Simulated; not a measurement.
# A ladder of settings on AlN(11-20)/C(110) interface (80 atoms)

Aim: see how far forces and energy of AlN(11-20)/C(110) interface (80 atoms) move when the settings change, and what each change costs. A setting counts as converged where the r.m.s. difference of forces stays under 1 % of the r.m.s. force.

Calculated with an electronic-structure code; Kohn-Sham DFT, PBE, PAW (set soft_2), plane waves.

Report form: the programs' logs are mostly left out.

## Step 1: Starting point

The cell holds 80 atoms: 16 Al, 16 N and 48 C. Its edges and angles: a = 10.741 Å, b = 5.013 Å, c = 22.270 Å, α = 90.0°, β = 90.0°, γ = 90.0°. It derives from AlN and C. Wurtzite AlN(11-20), 4 repeat layers, 2 surface cells, strained -0.37 and +0.63 %; diamond-structure C(110), 4 layers, 6 cells, +0.37 and -0.62 %; outer planes 1.82 Å apart, 12 Å of vacuum above; not relaxed, displaced by a Gaussian of 0.02 Å. Regions: AlN, 32 atoms (16 Al and 16 N); C, 48 atoms (48 C). Vacuum lies along c.

Before any run, some limits are plain. The cell is under 6 Å thick along one periodic direction, so every atom has periodic images of itself close by, which move with it. The host structure and its lattice constant were typed by rule, without a check against the phase diagram. The main run has no spin polarisation, so any moments at edges, vacancies or dangling bonds can't form in it.

## Step 2: Plane-wave single point

The first run fixes the reference, at a cutoff of 420 eV.

The input, input.yaml:

```yaml
crystal:
  lattice:
    - [10.7406, 0.0, 0.0]
    - [0.0, 5.0132, 0.0]
    - [0.0, 0.0, 22.27049]
  atoms:
    - { symbol: Al, position: [0.5033, 0.00084, 0.26959] }
    - { symbol: "N", position: [0.33334, 0.11321, 0.27014] }
    - { symbol: Al, position: [0.33453, 0.49947, 0.26964] }
    - { symbol: "N", position: [0.50038, 0.61675, 0.27066] }
    [... 70 atom lines left out ...]
    - { symbol: C, position: [0.59816, 0.52598, 0.61793] }
    - { symbol: C, position: [0.6801, 0.77534, 0.61691] }
    - { symbol: C, position: [0.76737, 0.77582, 0.67408] }
    - { symbol: C, position: [0.5161, 0.51939, 0.67461] }
    - { symbol: C, position: [0.59832, 0.53041, 0.73208] }
    - { symbol: C, position: [0.68093, 0.77304, 0.72968] }
kpoints:
  mp_grid: { grid: [1, 3, 1] }
hamiltonian:
  xc: pbe
scf:
  occupations: { method: gaussian, width: 0.025 }
output:
  forces: true
  populations: true
  dos:
    method: { smearing: { sigma: 0.08 } }
    de: 0.1
    projected:
      site_lists:
        Al: [Al]
        C: [32, 33, 34, 35, 36, 37, 38, 39, 40, 41, 42, 43, 44, 45, 46, 47, 48, 49, 50, 51, 52, 53, 54, 55, 56, 57, 58, 59, 60, 61, 62, 63, 64, 65, 66, 67, 68, 69, 70, 71, 72, 73, 74, 75, 76, 77, 78, 79]
        "N": ["N"]
        AlN: [0, 1, 2, 3, 4, 5, 6, 7, 8, 9, 10, 11, 12, 13, 14, 15, 16, 17, 18, 19, 20, 21, 22, 23, 24, 25, 26, 27, 28, 29, 30, 31]
  eigenvalues: true
  write_density: true
  write_potential: true
  volumetric_format: npy
  elf: true
```

The run is started by

```sh
$ dft run input.yaml --threads 4 --pin off --max-ram 8192MiB --backend cpu --events-out ev --progress --plain --runs-dir out
```

Elapsed: 48 s, on 4 threads of Arm Neoverse V2, shared host; peak memory 2.5 GiB; 3.1 min of CPU time.

The program notes that the exchange-correlation potential is rough where the density is thin.

Read from the output:

* free energy: -26767.3786 eV
* free energy per atom: -334.5922 eV/atom
* SCF cycles: 17
* r.m.s. force component: 1.575 eV/Å
* longest force: 5.074 eV/Å
* Fermi energy: 3.121 eV
* levels partly filled by over 2 per cent: 3
* spilling of the projection: 0.007232

The r.m.s. force component of 1.6 eV/Å sets the scale for the differences below.

## Step 3: Cutoff 350 eV

The basis is cut, and this run measures the price in accuracy. It goes from 420 to 350 eV.

input.yaml, as its differences from that of step 2:

```diff
@@ -17,3 +17,3 @@
   dos:
-    method: { smearing: { sigma: 0.08 } }
+    method: { smearing: { sigma: 0.15 } }
     de: 0.1
@@ -26,5 +26,3 @@
   eigenvalues: true
-  write_density: true
-  write_potential: true
-  volumetric_format: npy
-  elf: true
+basis:
+  ecutwfc: "350 eV"
```

Wall time 32 s (4 threads); peak memory 2 GiB; 2.1 min of CPU time.

The program notes that the cutoff lies under the one recommended for these potentials.

Forces differ from the reference by 9.9 meV/Å r.m.s., 0.63 % of their size, within a tolerance of 1 %; the energy by +29 meV/atom.

## Step 4: K-mesh 2×4×1

Large cells are often run on few k-points; this run checks whether the reference had enough.

input.yaml, as its differences from that of step 3:

```diff
@@ -8,3 +8,3 @@
 kpoints:
-  mp_grid: { grid: [1, 3, 1] }
+  mp_grid: { grid: [2, 4, 1] }
 hamiltonian:
@@ -17,3 +17,3 @@
   dos:
-    method: { smearing: { sigma: 0.15 } }
+    method: { smearing: { sigma: 0.1 } }
     de: 0.1
@@ -26,3 +26 @@
   eigenvalues: true
-basis:
-  ecutwfc: "350 eV"
```

The job ended after 2 min (4 threads; peak memory 4.4 GiB; 7.8 min of CPU time).

Forces differ from the reference by 79 meV/Å r.m.s., 5.0 % of their size, far over a tolerance of 1 %; the energy by -0.74 meV/atom. It took 2 min and 22 cycles; the reference's time can't be set against it, since the two runs asked for unlike analyses. This is the tighter run, so the reference isn't converged in this setting (nor is this run shown to be).

## Step 5: Cutoff 500 eV

A higher cutoff tests whether the basis of the reference is converged. It goes from 420 to 500 eV.

input.yaml, as its differences from that of step 4:

```diff
@@ -8,3 +8,3 @@
 kpoints:
-  mp_grid: { grid: [2, 4, 1] }
+  mp_grid: { grid: [1, 3, 1] }
 hamiltonian:
@@ -15,3 +15,3 @@
   forces: true
-  populations: true
+  populations: intrinsic
   dos:
@@ -26 +26,3 @@
   eigenvalues: true
+basis:
+  ecutwfc: "500 eV"
```

The job ended after 51 s (4 threads; peak memory 3.1 GiB; 3.2 min of CPU time).

Forces differ from the reference by 0.87 meV/Å r.m.s., 0.055 % of their size, well within a tolerance of 1 %; the energy by -2.9 meV/atom.

## Step 6: Γ point alone

Γ alone is the cheapest sampling; it is sound only if the cell is large enough.

input.yaml, as its differences from that of step 5:

```diff
@@ -8,3 +8,3 @@
 kpoints:
-  mp_grid: { grid: [1, 3, 1] }
+  mp_grid: { grid: [1, 1, 1] }
 hamiltonian:
@@ -17,3 +17,3 @@
   dos:
-    method: { smearing: { sigma: 0.1 } }
+    method: { smearing: { sigma: 0.15 } }
     de: 0.1
@@ -26,3 +26 @@
   eigenvalues: true
-basis:
-  ecutwfc: "500 eV"
```

Wall time 14 s (4 threads); peak memory 1.2 GiB; 54 s of CPU time.

Forces differ from the reference by 256 meV/Å r.m.s., 16 % of their size, far over a tolerance of 1 %; the energy by +150 meV/atom. The setting is coarser than the default on purpose.

## Step 7: All settings compared

Each row is set against the plane-wave reference (Kohn-Sham DFT, PBE, PAW (set soft_2), plane waves; r.m.s. force component 1.58 eV/Å). Energies are set beside the reference only for runs with its functional, potentials and electron count. Times are for 4 threads of Arm Neoverse V2, shared host. The reference's time includes ELF and grids, which some other runs skip.

| run | Δ force, r.m.s. (meV/Å) | share of r.m.s. force (%) | Δ energy (meV/atom) | cycles | time | host memory (GiB) |
| --- | --- | --- | --- | --- | --- | --- |
| reference | - | - | - | 17 | 48 s | 2.5 |
| cutoff 350 eV | 9.88 | 0.627 | 28.9 | 16 | 32 s | 2.0 |
| k-mesh 2×4×1 | 79.0 | 5.01 | -0.742 | 22 | 2 min | 4.4 |
| cutoff 500 eV | 0.867 | 0.055 | -2.86 | 16 | 51 s | 3.1 |
| Γ point alone | 256 | 16.3 | 150 | 22 | 14 s | 1.2 |

## Step 8: What the reference run shows

With the settings judged, the reference run is read for its physics.

Length of the force by element:

| element | coordination | atoms | mean length of the force (eV/Å) | spread | least | most |
| --- | --- | --- | --- | --- | --- | --- |
| Al | all | 16 | 1.48 | 0.760 | 0.469 | 2.83 |
| C | all | 48 | 3.02 | 1.29 | 0.305 | 5.07 |
| N | all | 16 | 1.26 | 0.712 | 0.365 | 3.23 |

Löwdin charges by element (they lack the spilled electrons, 0.029 e an atom on average):

| element | coordination | atoms | mean charge (e) | spread | least | most |
| --- | --- | --- | --- | --- | --- | --- |
| Al | all | 16 | 1.09 | 0.0298 | 1.02 | 1.14 |
| C | all | 48 | 0.0075 | 0.0738 | -0.280 | 0.127 |
| N | all | 16 | -0.967 | 0.102 | -1.06 | -0.782 |

By region:

| region | atoms | mean length of the force (eV/Å) |
| --- | --- | --- |
| AlN | 32 | 1.37 |
| C | 48 | 3.02 |

Density of states as counts of states in windows of 1 eV (from the Fermi level), total and the larger projections:

| from (eV) | to (eV) | total | AlN | C p | N p | Al p | C s |
| --- | --- | --- | --- | --- | --- | --- | --- |
| -10 | -9 | 6.7 | 0.2 | 4.6 | 0.1 | 0.0 | 1.9 |
| -9 | -8 | 11.4 | 0.4 | 9.0 | 0.2 | 0.1 | 1.9 |
| -8 | -7 | 17.8 | 2.7 | 13.1 | 1.7 | 0.5 | 1.8 |
| -7 | -6 | 26.3 | 12.6 | 12.4 | 8.2 | 2.0 | 1.2 |
| -6 | -5 | 33.1 | 13.8 | 17.4 | 9.2 | 2.1 | 1.7 |
| -5 | -4 | 28.7 | 11.6 | 16.2 | 8.5 | 1.8 | 0.8 |
| -4 | -3 | 29.8 | 19.2 | 9.9 | 15.3 | 2.8 | 0.4 |
| -3 | -2 | 28.4 | 20.7 | 7.0 | 18.1 | 2.2 | 0.3 |
| -2 | -1 | 17.6 | 10.5 | 6.3 | 9.0 | 1.1 | 0.5 |
| -1 | 0 | 16.6 | 1.8 | 13.0 | 1.3 | 0.4 | 1.6 |
| 0 | 1 | 16.9 | 2.6 | 12.1 | 1.5 | 0.5 | 1.9 |
| 1 | 2 | 12.0 | 8.0 | 3.2 | 2.0 | 3.9 | 0.6 |
| 2 | 3 | 3.4 | 0.9 | 2.2 | 0.4 | 0.3 | 0.3 |
| 3 | 4 | 2.1 | 1.6 | 0.1 | 0.2 | 1.0 | 0.0 |
| 4 | 5 | 14.8 | 10.1 | 1.1 | 1.4 | 6.0 | 0.6 |

The curve was stored every 0.100 eV, coarse against its broadening of 0.08 eV, so these counts are rough.

Between -21 and -10 eV lie 103 more states.

The levels nearest the highest filled one (over half full), pooled over k-points and spins:

| level less the highest filled one (eV) | occupation |
| --- | --- |
| -0.327 | 2 |
| -0.203 | 2 |
| -0.186 | 2 |
| -0.138 | 2 |
| -0.0082 | 1.96 |
| 0 | 1.88 |
| 0.046 | 0.29 |
| 0.0904 | 0 |
| 0.110 | 0 |
| 0.195 | 0 |
| 0.206 | 0 |
| 0.393 | 0 |

Planar average of the electrostatic potential energy along the normal, with the Fermi level as zero, after a running mean with a triangular window 4 Å wide at its base:

| height (Å) | potential energy (eV) |
| --- | --- |
| 0.0 | 4.83 |
| 0.6 | 4.69 |
| 1.3 | 4.51 |
| 1.9 | 4.36 |
| 2.5 | 4.20 |
| 3.1 | 3.98 |
| 3.9 | 3.21 |
| 4.5 | 1.75 |
| 5.0 | -0.26 |
| 5.6 | -2.51 |
| 6.4 | -4.49 |
| 7.0 | -5.14 |
| 7.6 | -5.51 |
| 8.2 | -5.40 |
| 8.9 | -5.58 |
| 9.5 | -5.42 |
| 10.1 | -4.96 |
| 10.7 | -4.94 |
| 11.4 | -5.38 |
| 12.0 | -7.11 |
| 12.6 | -9.05 |
| 13.2 | -10.38 |
| 14.0 | -11.45 |
| 14.6 | -11.23 |
| 15.1 | -11.06 |
| 15.7 | -9.19 |
| 16.5 | -5.69 |
| 17.1 | -1.31 |
| 17.7 | 2.17 |
| 18.3 | 4.55 |
| 19.0 | 5.48 |
| 19.6 | 5.45 |
| 20.2 | 5.33 |
| 20.8 | 5.19 |
| 21.5 | 5.01 |
| 22.1 | 4.87 |

Valence density in the cb plane at fractional x = 0.001, with atoms of Al and N and C within 0.2 Å of it. It is the smooth field of the valence electrons, not physical close to the nuclei.

Values in e/Å³, 7 rows by 16 columns, each cell a mean:
```
0.0 0.0 0.0 0.0 0.0 0.2 0.2 0.2 0.2 0.2 0.1 0.1 0.2 0.9 0.7 0.3
0.0 0.0 0.0 0.0 0.0 0.6 0.9 0.1 0.4 1.0 0.2 0.1 0.3 1.3 1.0 0.5
0.0 0.0 0.0 0.0 0.1 1.6 2.3 0.2 1.1 2.8 0.3 0.1 0.2 0.8 0.6 0.3
0.0 0.0 0.0 0.0 0.0 0.6 1.0 0.2 0.6 1.2 0.2 0.1 0.1 0.6 0.5 0.2
0.0 0.0 0.0 0.0 0.0 0.1 0.1 0.2 0.1 0.1 0.2 0.1 0.2 1.1 1.0 0.5
0.0 0.0 0.0 0.0 0.0 0.1 0.2 0.4 0.2 0.1 0.3 0.2 0.2 1.0 0.9 0.4
0.0 0.0 0.0 0.0 0.0 0.1 0.1 0.4 0.3 0.1 0.4 0.2 0.1 0.5 0.4 0.2
```
Columns run along c (16.0 Å, from fractional 0.00 to 0.72 of the cell), rows up along b (5.0 Å). Atoms in or near the plane, at fractional coordinates: Al at (0.27, 0.00), N at (0.27, 0.62), Al at (0.41, 0.00), N at (0.41, 0.61), C at (0.62, 0.28), C at (0.61, 0.78).

ELF in the cb plane at fractional x = 0.001, with atoms of Al and N and C within 0.2 Å of it. It is the smooth field of the valence electrons, not physical close to the nuclei.

Ten even steps from '0' (0.00) to '9' (0.87), each cell a mean:
```
00000000000134410003444100014431000148962014
00000000000135776542111356521100233467874236
00000000000136899974102699962002676663155346
00000000000246898887314898985224764466674236
00000000001247982498426961697435531158972125
00000000001247995698427974798434410026751014
00000000000246899986215898886223310037862014
00000000000123566542112455532112221258984125
00000000000001121111332111112322344465456346
00000000000001111123564211135643234564256346
00000000000012331246777510268864111258974126
00000000000023310047888510169974100037862014
00000000000124201026777400048873000026741003
```
Columns run along c (16.0 Å, from fractional 0.00 to 0.72 of the cell), rows up along b (5.0 Å). Atoms in or near the plane, at fractional coordinates: Al at (0.27, 0.00), N at (0.27, 0.62), Al at (0.41, 0.00), N at (0.41, 0.61), C at (0.62, 0.28), C at (0.61, 0.78).

Mean Löwdin charges: Al +1.09, C +0.01, N -0.97 e (they miss 0.72 % of the electrons, so they add up to more than the cell's charge). Within 0.4 eV of the Fermi level the largest share is C p (77 % of the projected weight). The potential slopes across the vacuum by 0.24 eV/Å: the slab bears a dipole, and with periodic images along the normal there is no flat vacuum level to read.

## Step 9: Distances and neighbours

These statistics describe the geometry on which the runs were made.

Normalised to the volume that the atoms fill. g(r), total and by pair (bins of 0.2 Å):

| r (Å) | total | C-C | C-Al | C-N | Al-Al | Al-N | N-N |
| --- | --- | --- | --- | --- | --- | --- | --- |
| 1.40 | 0.23 | 0.64 | 0.00 | 0.00 | 0.00 | 0.00 | 0.00 |
| 1.60 | 2.69 | 7.46 | 0.00 | 0.00 | 0.00 | 0.00 | 0.00 |
| 1.80 | 0.69 | 0.00 | 0.00 | 0.00 | 0.00 | 8.60 | 0.00 |
| 2.00 | 0.76 | 0.00 | 0.34 | 0.34 | 0.00 | 7.50 | 0.00 |
| 2.20 | 0.07 | 0.00 | 0.15 | 0.15 | 0.00 | 0.00 | 0.00 |
| 2.40 | 0.69 | 1.84 | 0.13 | 0.00 | 0.00 | 0.00 | 0.00 |
| 2.60 | 2.21 | 5.95 | 0.05 | 0.21 | 0.00 | 0.00 | 0.00 |
| 2.80 | 0.14 | 0.19 | 0.13 | 0.17 | 0.00 | 0.00 | 0.00 |
| 3.00 | 2.82 | 5.15 | 0.23 | 0.27 | 9.20 | 0.88 | 10.10 |
| 3.20 | 0.63 | 0.00 | 0.24 | 0.14 | 6.35 | 0.84 | 5.50 |
| 3.40 | 0.16 | 0.02 | 0.42 | 0.24 | 0.00 | 0.00 | 0.00 |
| 3.60 | 1.34 | 1.71 | 0.24 | 0.37 | 0.00 | 7.27 | 0.00 |
| 3.80 | 0.82 | 1.85 | 0.19 | 0.36 | 0.00 | 0.22 | 0.00 |
| 4.00 | 0.45 | 0.90 | 0.26 | 0.26 | 0.00 | 0.00 | 0.00 |
| 4.20 | 0.18 | 0.04 | 0.37 | 0.31 | 0.00 | 0.00 | 0.00 |
| 4.40 | 2.18 | 4.01 | 0.49 | 0.27 | 3.46 | 3.44 | 3.45 |
| 4.60 | 1.00 | 2.27 | 0.29 | 0.47 | 0.00 | 0.00 | 0.00 |
| 4.80 | 0.49 | 0.03 | 0.32 | 0.36 | 0.00 | 3.99 | 0.00 |
| 5.00 | 0.78 | 1.28 | 0.45 | 0.45 | 1.31 | 0.00 | 1.31 |
| 5.20 | 0.83 | 1.80 | 0.40 | 0.33 | 0.00 | 0.00 | 0.07 |
| 5.40 | 0.77 | 0.40 | 0.39 | 0.49 | 5.17 | 0.00 | 5.10 |
| 5.60 | 0.95 | 1.66 | 0.60 | 0.40 | 0.00 | 1.34 | 0.00 |
| 5.80 | 0.95 | 0.93 | 0.51 | 0.60 | 2.27 | 2.06 | 2.10 |
| 6.00 | 0.40 | 0.04 | 0.47 | 0.49 | 1.53 | 0.32 | 1.71 |
| 6.20 | 0.60 | 0.60 | 0.47 | 0.43 | 0.86 | 1.29 | 0.86 |
| 6.40 | 0.88 | 1.26 | 0.50 | 0.57 | 0.00 | 2.12 | 0.00 |
| 6.60 | 1.06 | 1.91 | 0.50 | 0.60 | 0.00 | 1.35 | 0.00 |
| 6.80 | 0.95 | 1.76 | 0.63 | 0.58 | 0.04 | 0.20 | 0.35 |

Local excerpt of 18 atoms (numbers count through the whole input) about C55, which bears the longest force; x, y, z are measured from there.

| atom | x | y | z | distance (Å) | Löwdin charge (e) | Fx | Fy | Fz (eV/Å) |
| --- | --- | --- | --- | --- | --- | --- | --- | --- |
| C55 | 0.00 | 0.00 | 0.00 | 0.00 | -0.02 | 4.85 | -0.23 | -1.48 |
| C56 | 0.91 | 1.23 | 0.00 | 1.53 | 0.01 | -4.16 | 0.05 | -1.50 |
| C54 | -0.87 | 0.00 | -1.28 | 1.55 | 0.05 | -1.37 | -0.80 | 1.32 |
| C64 | 0.94 | -1.29 | -0.02 | 1.60 | -0.01 | -4.68 | 0.04 | -1.39 |
| C63 | 0.04 | 2.50 | 0.00 | 2.50 | 0.01 | 3.86 | 0.32 | -1.67 |
| C69 | -1.78 | 1.23 | -1.26 | 2.51 | 0.05 | 0.95 | 0.03 | 1.24 |
| C63 | 0.04 | -2.52 | 0.00 | 2.52 | 0.01 | 3.86 | 0.32 | -1.67 |
| C77 | -1.76 | -1.29 | -1.28 | 2.53 | 0.06 | 0.52 | 0.56 | 1.36 |
| C53 | 1.78 | 1.25 | -1.28 | 2.53 | 0.05 | 2.40 | -0.94 | 1.83 |
| C51 | -0.01 | 0.01 | -2.56 | 2.56 | 0.05 | 1.83 | -0.83 | -0.96 |
| C61 | 1.80 | -1.29 | -1.30 | 2.57 | 0.04 | 1.71 | 0.87 | 1.77 |
| C62 | -0.89 | 2.48 | -1.29 | 2.93 | 0.05 | -0.59 | 0.45 | 1.71 |
| C52 | 0.92 | 1.26 | -2.50 | 2.95 | 0.04 | -1.68 | -0.34 | -2.94 |
| C72 | -2.68 | 1.25 | -0.03 | 2.95 | 0.02 | -4.43 | -0.72 | -0.84 |
| C62 | -0.89 | -2.53 | -1.29 | 2.98 | 0.05 | -0.59 | 0.45 | 1.71 |
| C80 | -2.68 | -1.30 | -0.04 | 2.98 | 0.01 | -4.06 | 0.90 | -1.01 |
| C38 | 2.73 | -0.01 | -1.25 | 3.00 | 0.04 | -2.75 | -0.43 | 0.27 |
| C60 | 0.92 | -1.26 | -2.60 | 3.03 | 0.04 | -1.31 | -0.10 | 0.50 |

## Step 10: Summary of results

```yaml
free_energy_per_atom: -334.5922 eV/atom
r_m_s_force_component: 1.575 eV/Å
wall_time_of_the_5_dft_runs: 4.4 min
```

**Reading.** Tightening the reference moves its forces by 0.055 % with a cutoff of 500 eV and 5.0 % with the k-mesh 2×4×1, so it isn't converged in k-sampling. Of the other numerical variants, cutoff 350 eV (0.63 %) stays within 1 % of the reference; Γ point alone (16 %) lies over 1 %.

Counting bands leaves a spacing of only 0.046 eV (on the run's k-points), which the smearing bridges: 3 levels are partly filled by over 2 %, so a gap, if any, is small at this level.

What to keep in mind: The geometry was built by rule, was displaced at random and isn't relaxed at this level: its force components are 1.6 eV/Å r.m.s. The slab bears a dipole and has periodic images along its normal, so a spurious field crosses the vacuum.

[Logs are printed without paths, hosts, clocks, repeated set-up lines and the standing remarks that a program may print on its own settings, such as how far it seeks lower states.]

[Hosts, paths, dates, database ids (printed as entryN), source tags and the programs' standing remarks are cut or masked in the printed files.]
